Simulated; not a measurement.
# Calculated records

```json
{"subject": "linear Os chain under tension and compression", "lattice_ang": [[7.5, 0.0, 0.0], [0.0, 7.5, 0.0], [0.0, 0.0, 2.2226]], "atoms": [["Os", 0.5, 0.5, 0.0]], "method": "DFT PBEsol, plane waves, PAW; relaxation of a chain's period (and 2 further levels or steps)", "program": "unnamed code", "settings_of_one_run": "cutoff 420 eV, 1×1×30 k-mesh, Fermi-Dirac occupations, smearing width 0.05 eV, collinear spin, starting moments 1.5 μB", "cost": "11 runs, 4.1 min in all on 4 threads of Arm Neoverse V1, shared host (the runs of this entry)", "notes": "Values taken over the cell’s volume include its vacuum. The program’s warnings: seeded moment not kept. Spin-orbit coupling is left out. Spin-orbit coupling is left out, which matters for the bands of heavy atoms. No search over magnetic orders was made; another may lie lower. For the perfect chain only parallel moments were started; its antiparallel and spiral orders were not tested. The lead’s cell of one atom keeps the chain straight and evenly spaced; a zigzag or dimerised form may lie lower.", "results": {"relaxed_cell_length": "2.223 Å", "conductance_at_period_x_0p88": "6.00 G₀", "conductance_at_period_x_1p0": "6.00 G₀", "conductance_at_period_x_1p13": "4.53 G₀", "conductance_at_period_x_1p3": "2.80 G₀", "absolute_moment_at_period_x_0p88": "0 μB", "absolute_moment_at_period_x_1p0": "0 μB", "absolute_moment_at_period_x_1p3": "3.45 μB"}}
```

[Logs are printed without paths, hosts, clocks, repeated set-up lines and the standing remarks that a program may print on its own settings, such as how far it seeks lower states.]

[Hosts, paths, dates, database ids (printed as entryN), source tags and the programs' standing remarks are cut or masked in the printed files.]
